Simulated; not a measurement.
# GeF2 (model cell, started as CdI2 type): phonon inputs changed, part 2 of 2

Aim: a phonon run on GeF2 (model cell, started as CdI2 type) at the usual settings, then tests of other inputs against it.

DFT PBEsol, scalar-relativistic, plane waves, PAW.

So far, highest frequency on the path or at a solved wavevector (cm⁻¹): step 3 (phonons on a q mesh) 391.

The structure was built from a prototype and need not be the compound's stable phase.

### Step 4. Test: Raman by displacements

The change under test: Raman by displacements. Against the base run the input also has its own field response in place of the typed tensors and a cap on SCF iterations.

Input file input.yaml:

```yaml
crystal:
  lattice:
    - [3.5375511125, 0.0, 0.0]
    - [-1.7687755563, 3.0636091306, 0.0]
    - [0.0, 0.0, 4.8089206362]
  atoms:
    - { symbol: Ge, position: [0.0, 0.0, 0.0] }
    - { symbol: F, position: [0.3333333333, 0.6666666667, 0.2018225846] }
    - { symbol: F, position: [0.6666666667, 0.3333333333, 0.7981774154] }
kpoints:
  mp_grid: { grid: [9, 9, 6] }
hamiltonian:
  xc: pbesol
scf:
  occupations: { method: fixed }
  max_iter: 80
output:
  eigenvalues: true
phonons:
  method: fd
  dielectric: true
  rigid_motions: translations
  supercell: [1, 1, 1]
  raman: true
```

Command:

```bash
$ dft run input.yaml --threads 4 --pin off --max-ram 7168MiB --backend cpu --events-out ev --progress --plain --runs-dir out
```

Numbers of over 12 decimals in the logs are rounded to 6 here.

Log:

```text
Error: invalid value for `phonons.raman`: set with method: fd — Raman tensors are formed of the response to a field inside a basis, which finite displacements do not solve; remove raman or use method: dfpt
```

Elapsed: 0.04 s, on 4 threads of AMD EPYC 7R13 (Zen 3), shared host; peak memory 0.039 GiB.

The program refused the input before any cycle.

The program's message: “Error: invalid value for `phonons.raman`: set with method: fd — Raman tensors are formed of the response to a field inside a basis, which finite displacements do not solve; remove raman or use method: …”

The fault put into the input: Raman tensors asked of finite displacements.

### Step 5. Test: response accuracy high

The change under test: response accuracy high. The key sets when the response loops end. Against the base run the input also has a 2×2×2 q mesh, its own field response in place of the typed tensors and a 10×10×6 k mesh.

input.yaml, the sections that differ from step 4:

```yaml
kpoints:
  mp_grid: { grid: [10, 10, 6] }
scf:
  occupations: { method: fixed }
phonons:
  method: dfpt
  dielectric: true
  rigid_motions: translations
  qmesh: [2, 2, 2]
  temperatures: { t_max: 1000, t_step: 50 }
  qpath:
    path:
      - [[0.0, 0.0, 0.0], [0.5, 0.0, 0.0], [0.33333333, 0.33333333, 0.0], [0.0, 0.0, 0.0], [0.0, 0.0, 0.5], [0.5, 0.0, 0.5], [0.33333333, 0.33333333, 0.5], [0.0, 0.0, 0.5]]
      - [[0.5, 0.0, 0.5], [0.5, 0.0, 0.0]]
      - [[0.33333333, 0.33333333, 0.5], [0.33333333, 0.33333333, 0.0]]
    npoints: 10
  response_accuracy: high
# crystal, hamiltonian, output: as in step 4
```

Log:

```text
[...]
Crystal: 3 atoms, lattice volume = 52.118 Å³
Basis set: ecut = 420 eV, 995 PW (Γ), exchange–correlation on 48×48×72 points (8 copies of the dense FFT grid, shifted against one another)
Bands: 18, of which v1, the nominal top of the filled ones, is band 14 counted from 1 (13 counted from 0)
Symmetry: 12 space group operations
k-points: 172 of 600 (irreducible under 2 space group operations, time reversal used)
[...]
SCF iter   1: F=—  HF=-5854.248169 eV  |F-HF|=—  |Δ(HF+E_count)|=         —  Δρ=9.05e-3  dr2=2.34e-2  ethr=1.77e-3  ⟨swp⟩=4.0  Hψ=13013  notcnv=0  defer=308
[...]
SCF iter   9: F=-5854.243827 eV  HF=-5854.243827 eV  |F-HF|=7.28e-12  |Δ(HF+E_count)|=  1.26e-10  Δρ=1.28e-7  dr2=6.54e-12  ethr=1.00e-12  ⟨swp⟩=8.4  Hψ=16643  notcnv=0
SCF 1 converged in 9 iterations: F = -5854.243827 eV  dr2 = 6.54e-12
[...]
SCF converged after 9 iterations
Free energy (F): -5854.243827 eV
[...]
Internal energy: -5854.243827 eV  (E = F + TS)
E sigma→0 (E₀):  -5854.243827 eV
Fermi energy:    2.667935 eV
[...]
--- Band table (eV; the first three rows and the last of 172) ---
  k-point 0: bands = [... 10 lower, -0.9692, -0.9692, -0.0928, 0.2574, 5.6498, 9.0985, 9.0985, 10.6482]
  k-point 1: bands = [... 10 lower, -0.9738, -0.9738, -0.3007, 0.5017, 5.4472, 9.0946, 9.0946, 11.1459]
  k-point 2: bands = [... 10 lower, -0.9852, -0.9852, -0.5206, 0.8041, 5.0820, 9.0869, 9.0869, 12.3401]
  k-point 171: bands = [... 10 lower, -1.1434, -0.5456, -0.2670, 2.4777, 7.1365, 7.9676, 9.2890, 12.6194]
[...]
ASR residual: 9.559e-5 → 0.000e0 eV/Å²; symmetrization residual: 9.136e-8 eV/Å²
  ASR residual per site (eV/Å²): 8.02e-6 9.56e-5 9.56e-5
  Γ frequencies (cm⁻¹): -164.25 -164.25 0.00 0.00 0.00 223.63 223.63 237.11 261.08
  ε∞ (high-frequency dielectric tensor):
        3.462678    -0.000000     0.000000
       -0.000000     3.462678    -0.000000
        0.000000     0.000000     2.185742
[...]
Born effective charges Z* (e; rows j = field, columns β = displacement):
    site 0:
         4.05508   -0.00000   -0.00000
        -0.00000    4.05508    0.00000
         0.00000   -0.00000    1.27229
    site 1:
        -2.02754    0.00000    0.00000
         0.00000   -2.02754   -0.00000
        -0.00000    0.00000   -0.63614
    site 2:
        -2.02754    0.00000   -0.00000
         0.00000   -2.02754   -0.00000
        -0.00000    0.00000   -0.63614
  Z* charge neutrality: 2.313e-5 e pre-enforcement
[...]
optical modes at Γ without the LO–TO term, one row a degenerate level:
      ω (cm⁻¹)  modes    IR ((D/Å)²/amu)
       -164.25      2            30.4150
        223.63      2             0.0000
        237.11      1             1.4970
        261.08      1             0.0000
  optical modes at Γ + LO–TO along q̂ = [1.0000, 0.0000, 0.0000]:
      ω (cm⁻¹)  modes    IR ((D/Å)²/amu)
       -164.25      1            15.2075
        223.63      2             0.0000
        237.11      1             1.4970
        261.08      1             0.0000
        390.84      1            15.2075
  optical modes at Γ + LO–TO along q̂ = [0.0000, 1.0000, 0.0000]:
      ω (cm⁻¹)  modes    IR ((D/Å)²/amu)
       -164.25      1            15.2075
        223.63      2             0.0000
        237.11      1             1.4970
        261.08      1             0.0000
        390.84      1            15.2075
  optical modes at Γ + LO–TO along q̂ = [0.0000, 0.0000, 1.0000]:
      ω (cm⁻¹)  modes    IR ((D/Å)²/amu)
       -164.25      2            30.4150
        223.63      2             0.0000
        261.08      1             0.0000
        290.26      1             1.4970
--- Phonons (arbitrary-q DFPT): 4 irreducible q on the 2×2×2 mesh ---
[...]
interpolated dispersion: 94 rows × 9 modes
[...]
```

The job ended after 97 s (4 threads; peak memory 0.91 GiB; 6 min of CPU time).

This step gave:

```yaml
gap_on_the_k_mesh: 2.244 eV
sum_rule_residual_before_enforcement: 9.56e-5 eV/Å²
miss_of_the_charge_sum_rule: 2.31e-5 e
lowest_frequency_on_the_path: -208.7 cm⁻¹
lowest_mode_on_the_q_mesh_acoustic_modes_at_gamma_apart: -208.7 cm⁻¹
```

Frequencies (cm⁻¹) solved at each irreducible wavevector; negative means imaginary. Frequencies by wavevector, by row:

```
q in reciprocal lattice units  star  mode 1  mode 2  mode 3  mode 4  mode 5  mode 6  mode 7  mode 8  mode 9
                        0 0 0     1  -164.2  -164.2       0       0       0   223.6   223.6   237.1   261.1
                     0 0 -0.5     1  -161.1  -161.1     8.6     8.6      13   221.7   221.7   260.5   290.6
                     0 -0.5 0     3  -208.7  -203.7    52.3   105.6   151.5   164.2     201   287.4   341.9
                  0 -0.5 -0.5     3  -205.7  -205.6    60.3   101.9   154.7   168.9   203.7   267.4   335.7
```

Without the LO-TO term. Patterns of degenerate modes are one choice out of their space. The modes at Γ (shares of kinetic energy by element, %) (negative means imaginary):

```
mode  frequency (cm⁻¹)  symmetry  Ge %  F %
   1            -164.2        Eu    34   66
   2            -164.2        Eu    34   66
   3               0.0  acoustic    66   34
   4               0.0  acoustic    66   34
   5               0.0  acoustic    66   34
   6             223.6        Eg     0  100
   7             223.6        Eg     0  100
   8             237.1       A2u    34   66
   9             261.1       A1g     0  100
```

With response accuracy high the modes at Γ move by less than 0.1 cm⁻¹.

### Step 6. Test: coarser exchange-correlation grid

The change under test: coarser exchange-correlation grid. A coarse grid for exchange and correlation breaks translation symmetry slightly, which shows in the acoustic modes. Against the base run the input also has a 2×2×2 q mesh, its own field response in place of the typed tensors and a 10×10×6 k mesh.

Changes to input.yaml since step 5:

```diff
@@ -29,2 +29,3 @@
     npoints: 10
-  response_accuracy: high
+basis:
+  xc_grid: 1
```

Log:

```text
[...]
Crystal: 3 atoms, lattice volume = 52.118 Å³
Basis set: ecut = 420 eV, 995 PW (Γ)
Bands: 18, of which v1, the nominal top of the filled ones, is band 14 counted from 1 (13 counted from 0)
Symmetry: 12 space group operations
k-points: 304 of 600 (irreducible under 1 space group operation, time reversal used)
[...]
SCF iter   1: F=—  HF=-5854.248227 eV  |F-HF|=—  |Δ(HF+E_count)|=         —  Δρ=9.05e-3  dr2=2.34e-2  ethr=1.77e-3  ⟨swp⟩=4.0  Hψ=22925  notcnv=0  defer=549
[...]
SCF iter   9: F=-5854.243896 eV  HF=-5854.243896 eV  |F-HF|=5.46e-12  |Δ(HF+E_count)|=  1.30e-10  Δρ=1.25e-7  dr2=6.44e-12  ethr=1.00e-12  ⟨swp⟩=8.4  Hψ=29403  notcnv=0
SCF 1 converged in 9 iterations: F = -5854.243896 eV  dr2 = 6.44e-12
[...]
SCF converged after 9 iterations
Free energy (F): -5854.243896 eV
[...]
Internal energy: -5854.243896 eV  (E = F + TS)
E sigma→0 (E₀):  -5854.243896 eV
Fermi energy:    2.667978 eV
[...]
--- Band table (eV; the first three rows and the last of 304) ---
  k-point 0: bands = [... 10 lower, -0.9692, -0.9692, -0.0927, 0.2575, 5.6499, 9.0986, 9.0986, 10.6487]
  k-point 1: bands = [... 10 lower, -0.9737, -0.9737, -0.3006, 0.5018, 5.4474, 9.0947, 9.0947, 11.1464]
  k-point 2: bands = [... 10 lower, -0.9851, -0.9851, -0.5205, 0.8041, 5.0821, 9.0869, 9.0869, 12.3406]
  k-point 303: bands = [... 10 lower, -0.6874, -0.6232, -0.4105, 2.3375, 6.3269, 8.1840, 9.8717, 11.9880]
[...]
ASR residual: 3.126e-2 → 0.000e0 eV/Å²; symmetrization residual: 4.892e-4 eV/Å²
  ASR residual per site (eV/Å²): 1.93e-3 3.13e-2 3.13e-2
  Γ frequencies (cm⁻¹): -164.25 -164.25 0.00 0.00 0.00 223.57 223.57 237.13 261.18
  ε∞ (high-frequency dielectric tensor):
        3.462619    -0.000000    -0.000000
       -0.000000     3.462619     0.000000
        0.000000     0.000000     2.185709
[...]
Born effective charges Z* (e; rows j = field, columns β = displacement):
    site 0:
         4.05503   -0.00000   -0.00000
        -0.00000    4.05503    0.00000
         0.00000   -0.00000    1.27226
    site 1:
        -2.02752    0.00000    0.00000
         0.00000   -2.02752   -0.00000
        -0.00000    0.00000   -0.63613
    site 2:
        -2.02752    0.00000    0.00000
         0.00000   -2.02752   -0.00000
        -0.00000    0.00000   -0.63613
  Z* charge neutrality: 9.481e-5 e pre-enforcement
[...]
optical modes at Γ without the LO–TO term, one row a degenerate level:
      ω (cm⁻¹)  modes    IR ((D/Å)²/amu)
       -164.25      2            30.4143
        223.57      2             0.0000
        237.13      1             1.4970
        261.18      1             0.0000
  optical modes at Γ + LO–TO along q̂ = [1.0000, 0.0000, 0.0000]:
      ω (cm⁻¹)  modes    IR ((D/Å)²/amu)
       -164.25      1            15.2072
        223.57      2             0.0000
        237.13      1             1.4970
        261.18      1             0.0000
        390.83      1            15.2072
  optical modes at Γ + LO–TO along q̂ = [0.0000, 1.0000, 0.0000]:
      ω (cm⁻¹)  modes    IR ((D/Å)²/amu)
       -164.25      1            15.2072
        223.57      2             0.0000
        237.13      1             1.4970
        261.18      1             0.0000
        390.83      1            15.2072
  optical modes at Γ + LO–TO along q̂ = [0.0000, 0.0000, 1.0000]:
      ω (cm⁻¹)  modes    IR ((D/Å)²/amu)
       -164.25      2            30.4143
        223.57      2             0.0000
        261.18      1             0.0000
        290.28      1             1.4970
--- Phonons (arbitrary-q DFPT): 4 irreducible q on the 2×2×2 mesh ---
[...]
interpolated dispersion: 94 rows × 9 modes
[...]
```

It took 2.1 min on 4 threads; peak memory 1.3 GiB; 7.6 min of CPU time.

Numbers from this step:

```yaml
sum_rule_residual_before_enforcement: 0.03126 eV/Å²
miss_of_the_charge_sum_rule: 9.48e-5 e
highest_optical_mode_at_the_zone_centre_no_lo_to_term: 261.2 cm⁻¹
```

Frequencies (cm⁻¹) solved at each irreducible wavevector; negative means imaginary. Frequencies by wavevector, by row:

```
q in reciprocal lattice units  star  mode 1  mode 2  mode 3  mode 4  mode 5  mode 6  mode 7  mode 8  mode 9
                        0 0 0     1  -164.2  -164.2       0       0       0   223.6   223.6   237.1   261.2
                     0 0 -0.5     1  -161.6  -161.6      -3      -3      20   221.2   221.2   261.5   291.2
                     0 -0.5 0     3  -208.7  -203.7    52.4   105.6   151.7   164.2   201.2   287.4   341.8
                  0 -0.5 -0.5     3  -206.2  -206.1    60.9   101.5   155.9   168.3     205   267.7   335.5
```

Without the LO-TO term. Patterns of degenerate modes are one choice out of their space. The modes at Γ (shares of kinetic energy by element, %) (negative means imaginary):

```
mode  frequency (cm⁻¹)  symmetry  Ge %  F %
   1            -164.2        Eu    34   66
   2            -164.2        Eu    34   66
   3               0.0  acoustic    66   34
   4               0.0  acoustic    66   34
   5               0.0  acoustic    66   34
   6             223.6        Eg     0  100
   7             223.6        Eg     0  100
   8             237.1       A2u    34   66
   9             261.2       A1g     0  100
```

With coarser exchange-correlation grid the modes at Γ move by up to 0.1 cm⁻¹.

### Step 7. Summary of results

```
highest optical mode at the zone centre (no LO-TO term), base                              : 261 cm⁻¹
lowest optical zone-centre mode, base                                                      : -164 cm⁻¹
highest optical mode at the zone centre (no LO-TO term), response accuracy high            : 261 cm⁻¹
lowest optical zone-centre mode, response accuracy high                                    : -164 cm⁻¹
highest optical mode at the zone centre (no LO-TO term), coarser exchange-correlation grid : 261 cm⁻¹
lowest optical zone-centre mode, coarser exchange-correlation grid                         : -164 cm⁻¹
```

In words: With Raman by displacements the run was refused at the start: Raman tensors asked of finite displacements. With response accuracy high the modes at Γ move by less than 0.1 cm⁻¹. With coarser exchange-correlation grid the modes at Γ move by up to 0.1 cm⁻¹. The base run itself has imaginary modes: it ran to its end, but the structure is not a minimum. The program warns that the interpolation holds no quadrupole term, so branches close to Γ can be off in this crystal. The starting cell was built on a prototype and not taken from a measurement, so the phase need not exist. These are harmonic frequencies at zero temperature: anharmonic shifts, linewidths and thermal expansion are left out.

[Logs are printed without paths, hosts, clocks, repeated set-up lines and the standing remarks that a program may print on its own settings, such as how far it seeks lower states.]

[Hosts, paths, dates, database ids (printed as entryN), source tags and the programs' standing remarks are cut or masked in the printed files.]
